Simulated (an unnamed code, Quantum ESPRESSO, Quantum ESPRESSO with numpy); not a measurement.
# Quantum ESPRESSO and the unnamed code on the carriers of KCuCl2 (invented, CuAu-ordered zincblende type), part 3 of 4

How far can the band-edge numbers of KCuCl2 (invented, CuAu-ordered zincblende type) be trusted? Compute them twice, with different programs.

Quantum ESPRESSO 7.5 and the unnamed code; DFT PBEsol, scalar-relativistic, plane waves, GBRV ultrasoft pseudopotentials (the session's first sound run).

So far. Step 2 (Ground state, Quantum ESPRESSO): At this level the gap is 1.33 eV on the k-mesh of the self-consistent run, which can miss the band edges.

### 4. Effective masses, Quantum ESPRESSO

The curvature is taken from levels at small steps around each extremum, in 13 directions and at two step lengths.

bands.in

```
&control
  verbosity = 'high'
   calculation = 'bands'
   prefix = 'x'
   outdir = './tmp'
   pseudo_dir = './pseudo'
/
&system
  nbnd = 31
   ibrav = 0
   nat = 4
   ntyp = 3
   ecutwfc = 45.0
   ecutrho = 270.0
   occupations = 'fixed'
/
&electrons
  diago_full_acc = .true.
  diago_thr_init = 1.0d-9
   conv_thr = 1.0d-12
   mixing_beta = 0.7
   electron_maxstep = 100
/
ATOMIC_SPECIES
 K      39.0983  K.upf
 Cu     63.5460  Cu.upf
 Cl     35.4500  Cl.upf
CELL_PARAMETERS angstrom
     4.175127744    0.000000000    0.000000000
     0.000000000    4.175127744    0.000000000
     0.000000000    0.000000000    6.209476945
ATOMIC_POSITIONS crystal
 K      0.000000000   0.000000000   0.000000000
 Cu     0.500000000   0.500000000   0.500000000
 Cl     0.000000000   0.500000000   0.331610212
 Cl     0.500000000   0.000000000   0.668389788
K_POINTS crystal
 159
   0.000000000  0.000000000  0.000000000 1
   0.005315938  0.000000000  0.000000000 1
   0.000000000  0.005315938  0.000000000 1
   0.000000000  0.000000000  0.007906152 1
   0.003758936  0.003758936  0.000000000 1
   0.003758936 -0.003758936  0.000000000 1
   0.003758936  0.000000000  0.005590493 1
   0.003758936  0.000000000 -0.005590493 1
      [... 151 more points cut here ...]
```

Launch:

```console
> OMP_NUM_THREADS=1 mpirun -n 4 pw.x -nk 4 -in bands.in > bands.out
```

Numbers of over 12 decimals in the logs are rounded to 6 here.

The program printed:

```text
[banner, memory and clock lines left out]
Program PWSCF v.7.5

     Atomic positions and unit cell read from directory:
     ./tmp/x.save/

     Message from routine setup:
     using ibrav=0 with symmetry is DISCOURAGED, use correct ibrav instead

     G-vector sticks info

     bravais-lattice index     =            0
     lattice parameter (alat)  =       7.8898  a.u.
     unit-cell volume          =     730.4511 (a.u.)^3
     number of atoms/cell      =            4
     number of atomic types    =            3
     number of electrons       =        42.00
     number of Kohn-Sham states=           31
     kinetic-energy cutoff     =      45.0000  Ry
     charge density cutoff     =     270.0000  Ry
     Exchange-correlation= SLA  PW   PSX  PSC
                           (   1   4  10   8   0   0   0)

     celldm(1)=   7.889848  celldm(2)=   0.000000  celldm(3)=   0.000000
     celldm(4)=   0.000000  celldm(5)=   0.000000  celldm(6)=   0.000000

     crystal axes: (cart. coord. in units of alat)
               a(1) = (   1.000000   0.000000   0.000000 )
               a(2) = (   0.000000   1.000000   0.000000 )
               a(3) = (   0.000000   0.000000   1.487254 )

     reciprocal axes: (cart. coord. in units 2 pi/alat)
               b(1) = (  1.000000  0.000000  0.000000 )
               b(2) = (  0.000000  1.000000  0.000000 )
               b(3) = (  0.000000  0.000000  0.672380 )

     PseudoPot. # 1 for K  read from file:
     ./pseudo/K.upf
     Pseudo is Ultrasoft + core correction, Zval =  9.0
     Using radial grid of  841 points,  6 beta functions with:
                l(1) =   0
                l(2) =   0
                l(3) =   1
                l(4) =   1
                l(5) =   2
                l(6) =   2
     Q(r) pseudized with  6 coefficients,  rinner =    1.500   1.500   1.500
                                                       1.500   1.500

     PseudoPot. # 2 for Cu read from file:
     ./pseudo/Cu.upf
     Pseudo is Ultrasoft + core correction, Zval = 19.0
     Using radial grid of  867 points,  6 beta functions with:
                l(1) =   0
                l(2) =   0
                l(3) =   1
                l(4) =   1
                l(5) =   2
                l(6) =   2
     Q(r) pseudized with  8 coefficients,  rinner =    1.150   1.150   1.150
                                                       1.150   1.150

     PseudoPot. # 3 for Cl read from file:
     ./pseudo/Cl.upf
     Pseudo is Ultrasoft + core correction, Zval =  7.0
     Using radial grid of  909 points,  6 beta functions with:
                l(1) =   0
                l(2) =   0
                l(3) =   1
                l(4) =   1
                l(5) =   2
                l(6) =   2
     Q(r) pseudized with  8 coefficients,  rinner =    1.300   1.300   1.300
                                                       1.300   1.300

     atomic species   valence    mass     pseudopotential
     K                 9.00    39.09830     K ( 1.00)
     Cu               19.00    63.54600     Cu( 1.00)
     Cl                7.00    35.45000     Cl( 1.00)

      8 Sym. Ops. (no inversion) found

   Cartesian axes

     site n.     atom                  positions (alat units)
         1        K      tau(   1) = (   0.0000000   0.0000000   0.0000000  )
         2        Cu     tau(   2) = (   0.5000000   0.5000000   0.7436272  )
         3        Cl     tau(   3) = (   0.0000000   0.5000000   0.4931887  )
         4        Cl     tau(   4) = (   0.5000000   0.0000000   0.9940656  )

   Crystallographic axes

     site n.     atom                  positions (cryst. coord.)
         1        K      tau(   1) = (  0.0000000  0.0000000  0.0000000  )
         2        Cu     tau(   2) = (  0.5000000  0.5000000  0.5000000  )
         3        Cl     tau(   3) = (  0.0000000  0.5000000  0.3316102  )
         4        Cl     tau(   4) = (  0.5000000  0.0000000  0.6683898  )

     number of k points=   159
                       cart. coord. in units 2pi/alat
        k(    1) = (   0.0000000   0.0000000   0.0000000), wk =   0.0125786
        k(    2) = (   0.0053159   0.0000000   0.0000000), wk =   0.0125786
        k(    3) = (   0.0000000   0.0053159   0.0000000), wk =   0.0125786
        k(    4) = (   0.0000000   0.0000000   0.0053159), wk =   0.0125786
        k(    5) = (   0.0037589   0.0037589   0.0000000), wk =   0.0125786
        k(    6) = (   0.0037589  -0.0037589   0.0000000), wk =   0.0125786
        [...]

                       cryst. coord.
        k(    1) = (   0.0000000   0.0000000   0.0000000), wk =   0.0125786
        k(    2) = (   0.0053159   0.0000000   0.0000000), wk =   0.0125786
        k(    3) = (   0.0000000   0.0053159   0.0000000), wk =   0.0125786
        k(    4) = (   0.0000000   0.0000000   0.0079062), wk =   0.0125786
        k(    5) = (   0.0037589   0.0037589   0.0000000), wk =   0.0125786
        k(    6) = (   0.0037589  -0.0037589   0.0000000), wk =   0.0125786
        [...]

     Dense  grid:    54741 G-vectors     FFT dimensions: (  45,  45,  64)

     Smooth grid:    29775 G-vectors     FFT dimensions: (  36,  36,  54)

     The potential is recalculated from file :
     ./tmp/x.save/charge-density

     negative rho (up, down):  2.892E-02 0.000E+00
     Starting wfcs are   29 randomized atomic wfcs +    2 random wfcs

     Band Structure Calculation
     Davidson diagonalization with overlap

     Computing kpt #:     1  of    40 on this pool

     Computing kpt #:     2  of    40 on this pool

     Computing kpt #:     3  of    40 on this pool

     Computing kpt #:     4  of    40 on this pool

     Computing kpt #:     5  of    40 on this pool

     Computing kpt #:     6  of    40 on this pool

     Computing kpt #:     7  of    40 on this pool

     Computing kpt #:     8  of    40 on this pool

     Computing kpt #:     9  of    40 on this pool

     Computing kpt #:    10  of    40 on this pool

     Computing kpt #:    11  of    40 on this pool

     Computing kpt #:    12  of    40 on this pool

     Computing kpt #:    13  of    40 on this pool

     Computing kpt #:    14  of    40 on this pool

     Computing kpt #:    15  of    40 on this pool

     Computing kpt #:    16  of    40 on this pool

[...]
Computing kpt #:    33  of    40 on this pool

     Computing kpt #:    34  of    40 on this pool

     Computing kpt #:    35  of    40 on this pool

     Computing kpt #:    36  of    40 on this pool

     Computing kpt #:    37  of    40 on this pool

     Computing kpt #:    38  of    40 on this pool

     Computing kpt #:    39  of    40 on this pool

     Computing kpt #:    40  of    40 on this pool

     ethr =  1.00E-09,  avg # of iterations = 71.4

     End of band structure calculation

          k = 0.0000 0.0000 0.0000 (  3725 PWs)   bands (ev):

  -106.0167 -63.6669 -63.5842 -63.5842 -25.6534 -11.3377 -11.0408  -9.2340
    -9.2340  -8.9591  -0.2628  -0.1358  -0.1358   0.5052   1.1394   1.1394
     3.2580   3.4501   4.1949   4.1949   4.2859   5.6541   7.5904   9.3590
     9.6087  11.5281  11.9811  11.9811  12.2995  12.7354  12.7354

          k = 0.0053 0.0000 0.0000 (  3725 PWs)   bands (ev):

  -106.0167 -63.6669 -63.5842 -63.5842 -25.6534 -11.3376 -11.0408  -9.2340
    -9.2340  -8.9591  -0.2633  -0.1358  -0.1355   0.5052   1.1392   1.1394
     3.2581   3.4501   4.1941   4.1948   4.2863   5.6548   7.5908   9.3594
     9.6086  11.5278  11.9807  11.9810  12.2990  12.7354  12.7356

          k = 0.0000 0.0053 0.0000 (  3725 PWs)   bands (ev):

  -106.0167 -63.6669 -63.5842 -63.5842 -25.6534 -11.3376 -11.0408  -9.2340
    -9.2340  -8.9591  -0.2633  -0.1358  -0.1355   0.5052   1.1392   1.1394
     3.2581   3.4501   4.1941   4.1948   4.2863   5.6548   7.5908   9.3594
     9.6086  11.5278  11.9807  11.9810  12.2990  12.7354  12.7356

          k = 0.0000 0.0000 0.0053 (  3725 PWs)   bands (ev):

  -106.0167 -63.6669 -63.5842 -63.5842 -25.6534 -11.3378 -11.0406  -9.2340
    -9.2340  -8.9591  -0.2627  -0.1358  -0.1358   0.5051   1.1394   1.1394
     3.2580   3.4501   4.1949   4.1949   4.2858   5.6547   7.5906   9.3593
     9.6080  11.5277  11.9809  11.9809  12.2995  12.7356  12.7356

     [... levels at further points cut ...]
          k = 0.1554 0.0940-0.3669 (  3723 PWs)   bands (ev):

  -106.0167 -63.6669 -63.5843 -63.5842 -25.6509 -11.4155 -10.8908  -9.2476
    -9.2285  -9.0134  -0.5308  -0.1958   0.0633   0.2759   1.0484   1.2042
     3.3333   3.4034   3.8765   4.0886   4.3364   7.2778   7.6862   9.4231
     9.9133  10.9186  11.2103  11.5665  11.9673  12.1842  13.0195

     XML data file, pseudopotentials, collected wavefunctions
```

This step gave:

| Property | Result |
| --- | --- |
| gap | 1.308 eV |
| least direct gap at the extrema | 1.368 eV |

Principal masses from central differences at 0.008 and 0.03 1/Å; none where several bands meet, where no mass tensor could be fitted or where the gap at the point is too small for a parabola; 0.04 and 0.08 1/Å away from Γ, extrapolated to zero step, since the plane-wave count jumps with k. Band extrema:

```tsv
band	point	k1	k2	k3	valleys in the zone	degeneracy	E - E_VBM (eV)	direct gap there (eV)	m1 (m_e)	m2 (m_e)	m3 (m_e)	DOS mass of one valley (m_e)	conductivity mass (m_e)	non-parabolicity (1/eV)
conduction	Γ	0	0	0	1	1	1.308	1.368	0.39	0.39	0.439	0.406	0.405	-
valence	Γ-M 0.20	0.1018	0.1018	0	4	1	0	1.719	2	2.98	13.6	4.33	3.3	-
valence	(0.12,0.12,-0.5)	0.1247	0.1247	-0.5	4	1	-0.0065	3.091	1.63	5.04	54.2	7.64	3.62	-
```

Cartesian directions of the cell. Directional masses, by row:

```tsv
band	point	branch from the edge	offset from the edge (eV)	m along 100 (m_e)	m along 010 (m_e)	m along 001 (m_e)	m along 110 (m_e)	m along 101 (m_e)	m along 011 (m_e)	m along 111 (m_e)
conduction	Γ	1	0	0.39	0.39	0.439	0.39	0.413	0.413	0.405
valence	Γ-M 0.20	1	0	2.39	2.39	13.5	2	4.08	4.08	2.78
valence	(0.12,0.12,-0.5)	1	0	2.48	2.48	52.2	1.63	4.73	4.73	2.4
```

The refined gap is 1.308 eV, 25 meV under the value on the ground-state mesh, which misses an extremum.

### 5. Transport from the interpolated bands, Quantum ESPRESSO

The bands are interpolated by star functions and summed on a fine mesh. With rigid bands and one relaxation time τ, the Seebeck coefficient is free of τ and the conductivities scale with it.

This step: DFT PBEsol, scalar-relativistic, plane waves, GBRV ultrasoft pseudopotentials (Quantum ESPRESSO with numpy post-processing).

This step gave:

| Quantity | Value |
| --- | --- |
| hole density-of-states mass at 300 K | 17.2 m_e, all valleys |
| electron density-of-states mass at 300 K | 0.411 m_e, all valleys; rough where light |
| gap used | 1.308 eV |

Mean of the diagonal. The Seebeck coefficient by n-type doping:

```tsv
n-type doping (cm^-3)	300 K (μV/K)	600 K (μV/K)	900 K (μV/K)
1.0e17	-576	-669	-647
1.0e18	-379	-471	-524
3.0e18	-287	-377	-431
1.0e19	-191	-276	-330
3.0e19	-116	-190	-240
1.0e20	-58.9	-110	-150
3.0e20	-30.1	-59.3	-86.4
1.0e21	-14.4	-28.9	-43.4
```

Mean of the diagonal. Seebeck coefficient against p-type doping:

```tsv
p-type doping (cm^-3)	300 K (μV/K)	600 K (μV/K)	900 K (μV/K)
1.0e17	991	1017	-553
1.0e18	792	850	244
3.0e18	698	755	532
1.0e19	594	652	651
3.0e19	499	557	589
1.0e20	395	453	489
3.0e20	301	358	395
1.0e21	197	255	291
```

Settings: bands on 14×14×10 points, 1390 star functions (5 a point), sums on 81×81×55; no shift of the gap.

### 6. Deformation potentials, Quantum ESPRESSO

Levels of different cells share no zero. Differences between bands need none; single edges are taken against the potential at the nuclei and a deep semicore band.

Numbers from this step:

| Property | Result |
| --- | --- |
| modulus for uniform scaling (Voigt) | 29.5 GPa |
| conduction volume potential | -3.51 eV, from the deepest semicore band |
| valence volume potential | -1.696 eV, from the deepest semicore band |
| longitudinal constants | 41.9, 41.9, 37.6 GPa, along x, y and z of the run's Cartesian frame, ions relaxed |
| effective acoustic potentials | 3.75, 1.88 eV, electrons and holes, as the scattering model takes them: the volume part, with a shear part where a uniaxial potential or b and d were obtained; below cubic symmetry the r.m.s. over the strain directions that were run, each counted once |
| bulk modulus | 28.9 GPa |
| volume deformation potential of the gap | -1.814 eV, dE_gap/dlnV |
| pressure coefficient of the gap | 59.9 meV/GPa |

Central differences at +-0.01; hydro per unit volume strain; mean over a degenerate set; potential at the nuclei: smooth potential under a Gaussian of 0.2 Å, mean over atoms; neither reference gives absolute potentials. Deformation, by row:

```tsv
strain	band	point	kx (Å⁻¹)	ky (Å⁻¹)	kz (Å⁻¹)	dE/d(strain), from the electrostatic potential at the nuclei (eV)	the same from the deepest semicore band (eV)	lowest branch less the mean (eV)	highest branch less the mean (eV)
hydro	conduction	Γ	0	0	0	-1.921	-3.51	-	-
hydro	valence	Γ-M 0.20	-0.153	-0.153	0	-0.107	-1.696	-	-
xx	conduction	Γ	0	0	0	-2.105	-3.046	-	-
xx	valence	Γ-M 0.20	-0.153	-0.153	0	-0.365	-1.306	-	-
zz	conduction	Γ	0	0	0	-1.476	-4.342	-	-
zz	valence	Γ-M 0.20	-0.153	-0.153	0	0.552	-2.314	-	-
```

One per cent more volume, by uniform scaling, moves the gap of 1.31 eV by -18 meV.

### 7. Bands over the whole zone, the unnamed code

This step: DFT PBEsol, scalar-relativistic, plane waves, PAW; PAW set soft_1 (unnamed code).

input.yaml

```yaml
crystal:
  lattice:
    - [4.175127744, 0.0, 0.0]
    - [0.0, 4.175127744, 0.0]
    - [0.0, 0.0, 6.209476945]
  atoms:
    - { symbol: K, position: [0.0, 0.0, 0.0] }
    - { symbol: Cu, position: [0.5, 0.5, 0.5] }
    - { symbol: Cl, position: [0.0, 0.5, 0.3320197108] }
    - { symbol: Cl, position: [0.5, 0.0, 0.6679802892] }
kpoints:
  mp_grid: { grid: [6, 6, 4] }
  band_path:
    path:
      - [[0.0, 0.0, 0.0], [0.0, 0.5, 0.0], [0.5, 0.5, 0.0], [0.0, 0.0, 0.0], [0.0, 0.0, 0.5], [0.0, 0.5, 0.5], [0.5, 0.5, 0.5], [0.0, 0.0, 0.5]]
      - [[0.0, 0.5, 0.0], [0.0, 0.5, 0.5]]
      - [[0.5, 0.5, 0.0], [0.5, 0.5, 0.5]]
    npoints: 8
hamiltonian:
  xc: pbesol
  pseudopotentials: { kind: paw, paw: { folder: soft_1 }, xc_functional: pbe }
scf:
  occupations: { method: gaussian, width: 0.01 }
  n_extra_bands: 10
output:
  eigenvalues: true
  boltztrap: { nscf_kmesh: [14, 14, 10] }
checkpoint:
  read: start.run
  write: ck
  compress: false
  write_wavefunctions: false
  write_every: 100000
```

Launch:

```console
> dft run input.yaml --threads 4 --pin off --max-ram 9216MiB --backend cpu --events-out ev --progress --plain --runs-dir out
```

The program printed:

```text
Warning: checkpoint.read: basis.xc_grid differs: saved 2, current 1 (points along each axis for each point of the dense box; where the key is left out runs that use forces, runs that use the stress, dielectric runs by a finite field, finite-displacement phonons, runs of phonons.displacement_patterns under a GGA or a meta-GGA, phonons by method: dfpt, dielectric runs by the response, runs on support functions, runs on [...]
[...]
--- Band table (eV; the first three rows and the last of 30) ---
  k-point 0: bands = [... 17 lower, 3.4303, 4.1789, 4.1789, 4.2824, 5.6444, 7.5810, 9.3433, 9.5918, ... 6 higher]
  k-point 1: bands = [... 17 lower, 3.4166, 4.1908, 4.1908, 4.2171, 6.1328, 7.7149, 9.1383, 9.6264, ... 6 higher]
  k-point 2: bands = [... 17 lower, 3.4046, 4.1738, 4.2029, 4.2029, 7.0418, 7.2807, 9.0484, 9.8878, ... 6 higher]
  k-point 29: bands = [... 17 lower, 3.1885, 3.1885, 3.7211, 3.8531, 8.7815, 8.8717, 8.8717, 10.6088, ... 6 higher]
[key lines of the parts left out:]
SCF converged after 3 iterations
Free energy (F): -10230.644729 eV
Fermi energy:    4.980910 eV
```

Elapsed: 16 s, on 4 threads; peak memory 0.6 GiB.

Numbers from this step:

- free energy: -10230.6447 eV
- energy per atom: -2557.6612 eV
- volume per atom: 27.06 Å³/atom
- gap on the ground-state mesh: 1.327 eV
- direct gap on the ground-state mesh: 1.362 eV

The electronic bands at the labelled points (eV, zero at the Fermi level of the run; v1 is the highest filled band, c1 the lowest empty one):

```tsv
point	v4	v3	v2	v1	c1	c2	c3	c4
Γ	-1.55	-0.80	-0.80	-0.70	0.66	2.60	4.36	4.61
halfway	-1.58	-1.29	-0.89	-0.69	1.63	3.27	4.47	5.04
X	-1.56	-1.35	-1.05	-0.74	2.87	3.66	3.83	5.58
halfway	-1.70	-1.51	-1.25	-0.93	3.42	3.68	4.21	4.91
M	-1.79	-1.79	-1.18	-1.15	3.33	3.70	3.70	6.00
halfway	-1.56	-1.43	-1.20	-0.80	2.43	3.97	4.43	5.38
Γ	-1.55	-0.80	-0.80	-0.70	0.66	2.60	4.36	4.61
halfway	-1.56	-0.79	-0.79	-0.76	1.15	2.73	4.16	4.65
Z	-1.58	-0.81	-0.78	-0.78	2.06	2.30	4.07	4.91
halfway	-1.57	-1.29	-0.86	-0.68	2.22	3.12	4.50	5.09
R	-1.56	-1.34	-1.03	-0.72	2.30	4.27	4.57	5.18
halfway	-1.70	-1.51	-1.21	-0.97	3.37	4.21	4.41	5.01
A	-1.79	-1.79	-1.26	-1.13	3.80	3.89	3.89	5.63
halfway	-1.55	-1.43	-1.16	-0.80	3.01	3.56	4.74	5.02
Z	-1.58	-0.81	-0.78	-0.78	2.06	2.30	4.07	4.91
jump to X	-1.56	-1.35	-1.05	-0.74	2.87	3.66	3.83	5.58
halfway	-1.56	-1.34	-1.04	-0.73	2.53	3.92	4.23	5.37
R	-1.56	-1.34	-1.03	-0.72	2.30	4.27	4.57	5.18
jump to M	-1.79	-1.79	-1.18	-1.15	3.33	3.70	3.70	6.00
halfway	-1.79	-1.79	-1.21	-1.15	3.55	3.79	3.79	5.82
A	-1.79	-1.79	-1.26	-1.13	3.80	3.89	3.89	5.63
```

The path shows an indirect gap of 1.31 eV (valence top between M and Γ, conduction bottom at Γ). The least direct gap is 1.36 eV.

(Part 3 of 4 ends here.)

[Launcher and loader lines and one remark on files are left out of these logs.]

[Logs are printed without paths, hosts, clocks, repeated set-up lines and the standing remarks that a program may print on its own settings, such as how far it seeks lower states.]

[Hosts, paths, dates, database ids (printed as entryN), source tags and the programs' standing remarks are cut or masked in the printed files.]
